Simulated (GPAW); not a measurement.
**CaBr2 (1T monolayer): G0W0 with GPAW, start to end**

Aim: the G0W0 gap of CaBr2 (1T monolayer) on LDA, step by step.

Calculated with GPAW 26.7.0; LDA and many-body steps on it, plane waves.

Report form: the programs' logs are mostly left out.

### Step 1. The starting structure

The cell holds 3 atoms: 1 Ca and 2 Br. Its edges and angles: a = 4.229 Å, b = 4.229 Å, c = 14.400 Å, α = 90.0°, β = 90.0°, γ = 120.0°. Vacuum lies along c.

The start is a generated structure, not a measured one.

### Step 2. Relaxation

This step: GPAW 26.7.0; DFT, LDA, plane waves, PAW.

Gaps follow bond lengths, so the structure is brought to rest first.

run.py

```python
import json
import numpy as np
from gpaw.mpi import world
from ase import Atoms
from ase.constraints import FixSymmetry
from ase.filters import FrechetCellFilter
from ase.optimize import BFGS
from gpaw import GPAW, PW, FermiDirac

atoms = Atoms(['Ca', 'Br', 'Br'],
    cell=[[4.2294018400, 0.0000000000, 0.0000000000],
      [-2.1147009200, 3.6627694363, 0.0000000000],
      [0.0000000000, 0.0000000000, 14.4000000000]],
    scaled_positions=[[0.0000000000, 0.0000000000, 0.5000000000],
      [0.3333333333, 0.6666666667, 0.6193449170],
      [0.6666666667, 0.3333333333, 0.3806550830]],
    pbc=(True, True, False))
atoms.set_constraint(FixSymmetry(atoms))
atoms.calc = GPAW(mode=PW(550),
    xc='LDA',
    kpts={'size': (6, 6, 1), 'gamma': True},
    occupations=FermiDirac(0.02),
    convergence={'density': 1e-5},
    txt='relax.txt')
steps = []
opt = BFGS(FrechetCellFilter(atoms, mask=[1, 1, 0, 0, 0, 1]), logfile='bfgs.log')
opt.attach(lambda: steps.append([atoms.get_potential_energy(), atoms.cell[:], atoms.positions.copy(), atoms.get_forces()]))
converged = opt.run(fmax=0.03, steps=50)
res = {'converged': bool(converged), 'steps': steps, 'cell': atoms.cell[:], 'frac': atoms.get_scaled_positions()}

if world.rank == 0:
    with open('result.json', 'w') as f:
        json.dump(res, f, default=lambda x: x.tolist())
```

On the command line:

```
mpirun -n 4 gpaw python run.py
```

The job ended after 42 s (4 MPI ranks of Arm Neoverse V1, shared host; peak memory 1 GiB; 2.8 min of CPU time).

The steps of the relaxation:

```csv
step,energy less that of the first step (eV),largest force (eV/Å)
1,0.0000,0.8347
2,-0.0343,0.7765
3,-0.1909,0.1872
4,-0.2056,0.1053
5,-0.2063,0.0591
6,-0.2066,0.0462
7,-0.2078,0.0047
8,-0.2092,0.0247
9,-0.2106,0.0276
10,-0.2109,0.0111
```

The atoms that moved most (Å):

```csv
atom,dx,dy,dz,length
Br3,0.000,0.000,0.170,0.170
Br2,0.000,0.000,-0.170,0.170
```

The relaxed structure:

```xyz
3
Lattice="4.1200 0.0000 0.0000 -2.0600 3.5680 0.0000 0.0000 0.0000 14.4000" Properties=species:S:1:pos:R:3
Ca    0.0000    0.0000    7.2000
Br    0.0000    2.3787    8.7490
Br    2.0600    1.1893    5.6510
```

### Step 3. Ground state

The ground-state density comes first.

run.py

```python
import json
import numpy as np
from gpaw.mpi import world
from ase import Atoms
from gpaw import GPAW, PW, FermiDirac

atoms = Atoms(['Ca', 'Br', 'Br'],
    cell=[[4.1200207999, 0.0000000000, 0.0000000000],
      [-2.0600104000, 3.5680426769, 0.0000000000],
      [0.0000000000, 0.0000000000, 14.4000000000]],
    scaled_positions=[[0.0000000000, 0.0000000000, 0.5000000000],
      [0.3333333333, 0.6666666667, 0.6075713735],
      [0.6666666667, 0.3333333333, 0.3924286265]],
    pbc=(True, True, False))
calc = GPAW(mode=PW(450),
    xc='LDA',
    kpts={'size': (9, 9, 1), 'gamma': True},
    occupations=FermiDirac(0.001),
    nbands=-7,
    convergence={'density': 1e-6, 'bands': -3},
    maxiter=100,
    txt='gs.txt')
atoms.calc = calc
res = {'energy': atoms.get_potential_energy()}
kpts = calc.get_ibz_k_points()
res['kpts'] = kpts
res['eigenvalues'] = [calc.get_eigenvalues(kpt=k) for k in range(len(kpts))]
res['n_electrons'] = calc.get_number_of_electrons()
calc.write('gs.gpw')

if world.rank == 0:
    with open('result.json', 'w') as f:
        json.dump(res, f, default=lambda x: x.tolist())
```

On the command line:

```
mpirun -n 4 gpaw python run.py
```

Elapsed: 9.6 s, on 4 MPI ranks; peak memory 0.74 GiB; 38 s of CPU time.

This step gave:

- total energy: -12.65 eV
- gap: 4.760 eV
- k of the valence top: 0, 0, 0
- k of the conduction bottom: 0.4444, 0, 0
- least direct gap: 5.187 eV

The gap is indirect, with the least direct gap 0.43 eV higher.

### Step 4. Empty states on the mesh, 6×6×1 mesh, 353 bands

The sums over transitions need many empty states on a uniform mesh; this step solves for them.

run.py

```python
import json
import numpy as np
from gpaw.mpi import world
from gpaw import GPAW

calc = GPAW('gs.gpw').fixed_density(kpts={'size': (6, 6, 1), 'gamma': True},
    parallel={'domain': 1, 'band': 1},
    txt='nscf.txt')
calc.diagonalize_full_hamiltonian(nbands=353)
calc.write('full.gpw', mode='all')
res = {}
kpts = calc.get_ibz_k_points()
res['kpts'] = kpts
res['eigenvalues'] = [calc.get_eigenvalues(kpt=k) for k in range(len(kpts))]
res['n_electrons'] = calc.get_number_of_electrons()

if world.rank == 0:
    with open('result.json', 'w') as f:
        json.dump(res, f, default=lambda x: x.tolist())
```

On the command line:

```
mpirun -n 4 gpaw python run.py
```

Run time: 2.8 min. Hardware: 4 MPI ranks; peak memory 6.8 GiB.

Numbers from this step:

| Property | Result |
| --- | --- |
| gap | 4.741 eV |
| k of the valence top | 0, 0, 0 |
| k of the conduction bottom | 0.5, 0.5, 0 |
| least direct gap | 5.187 eV |
| k points computed | 7 |
| lowest point of the top converged band, above the valence top | 80.7924 eV |

On this mesh the gap is 4.741 eV.

### Step 5. Screening and self-energy, 6×6×1 mesh, 159 bands, screening to 48 eV

G0W0 replaces the xc potential by the self-energy, built once from these orbitals. Only a window of levels is corrected, while the sums run over the empty bands that the input names.

This step: G0W0 on LDA, plane waves, PAW.

run.py

```python
import json
import numpy as np
from gpaw.mpi import world
from gpaw.response.g0w0 import G0W0

gw = G0W0('full.gpw',
    filename='gw',
    kpts=[0, 3, 6],
    bands=(10, 14),
    ecut=48,
    nbands=159,
    truncation='2D',
    integrate_gamma='sphere',
    q0_correction=True,
    frequencies={'type': 'nonlinear', 'domega0': 0.15, 'omega2': 15.0},
    eta=0.1,
    nblocksmax=True)
gw.calculate()
res = {mode: {k: v for k, v in r.items() if k != 'sigma_eskwn'}
       for mode, r in gw.all_results.items()}

if world.rank == 0:
    with open('result.json', 'w') as f:
        json.dump(res, f, default=lambda x: x.tolist())
```

On the command line:

```
mpirun -n 4 gpaw python run.py
```

Run time: 83 s. Hardware: 4 MPI ranks; peak memory 1.6 GiB; 5.5 min of CPU time.

This step gave:

```yaml
g0w0_gap_on_the_points_computed: 8.185 eV
least_direct_g0w0_gap_on_the_computed_points: 8.185 eV
z_at_the_valence_top: 0.8174
z_at_the_conduction_bottom: 0.8560
starting_gap_on_the_mesh: 4.741 eV
k_of_the_valence_top: 0, 0, 0
k_of_the_conduction_bottom: 0, 0, 0
```

The gap on the mesh goes from 4.74 eV to 8.19 eV, a correction of +3.44 eV.

Limits: finite bands, cutoff and mesh; no spin-orbit coupling. v1 is the top filled band, c1 the lowest empty one. Levels before and after the correction, in eV, zero at the valence-band top of each column:

```csv
,conduction bottom,valence top
Kohn-Sham,4.74,0.00
G0W0,8.19,0.00
```

```csv
,level,energy (eV)
Kohn-Sham,Γ v2-v1,0.000
Kohn-Sham,Γ c1,5.227
Kohn-Sham,Γ c2,5.630
G0W0,Γ v2-v1,-0.001
G0W0,Γ c1,8.185
G0W0,Γ c2,9.830
```

### Step 6. Where the time went

Times are wall times on 4 MPI ranks of Arm Neoverse V1, shared host, good to a factor of about two.

```csv
step,time,share,memory (GiB)
relaxation,42 s,14 %,1.0
ground state,9.6 s,3 %,0.74
empty states on the mesh,2.8 min,56 %,6.8
screening and self-energy,83 s,27 %,1.6
```

### Step 7. Results

- LDA gap: 4.76 eV, indirect
- G0W0 gap on the mesh: 8.19 eV
- GW settings: 6×6×1 mesh, 159 bands, screening to 48 eV, full frequency, Hilbert transform
- known limits: not at the basis limit; no spin-orbit coupling

G0W0 moves the gap on the mesh from 4.74 eV to 8.19 eV (+3.44 eV), with Z of 0.82 and 0.86 at the edges. Only 3 of the mesh's irreducible points were corrected, so a valley elsewhere could overtake. The dearest step here is «empty states on the mesh». Bands and cutoff are finite, so the gap is not at the basis limit. The miss can reach some tenths of an eV and take either sign; the mesh is an error of its own. These stock PAW sets were not made for GW; the filled d or f shell of Br lies in the frozen core, which bears on start and correction. In the G0W0 run levels were corrected at 3 k points alone, so a gap called «on the mesh» is the least over those, and an edge elsewhere would be missed. The many-body steps are scalar-relativistic: spin-orbit coupling is not in them.

[Paths, hosts, dates, memory and timing lines, banners, echoed tables and standing remarks are left out of the program output.]

[Logs are printed without paths, hosts, clocks, repeated set-up lines and the standing remarks that a program may print on its own settings, such as how far it seeks lower states.]

[Runs of the session that timed out or met a known fault of the program may be left out.]

[Hosts, paths, dates, database ids (printed as entryN), source tags and the programs' standing remarks are cut or masked in the printed files.]
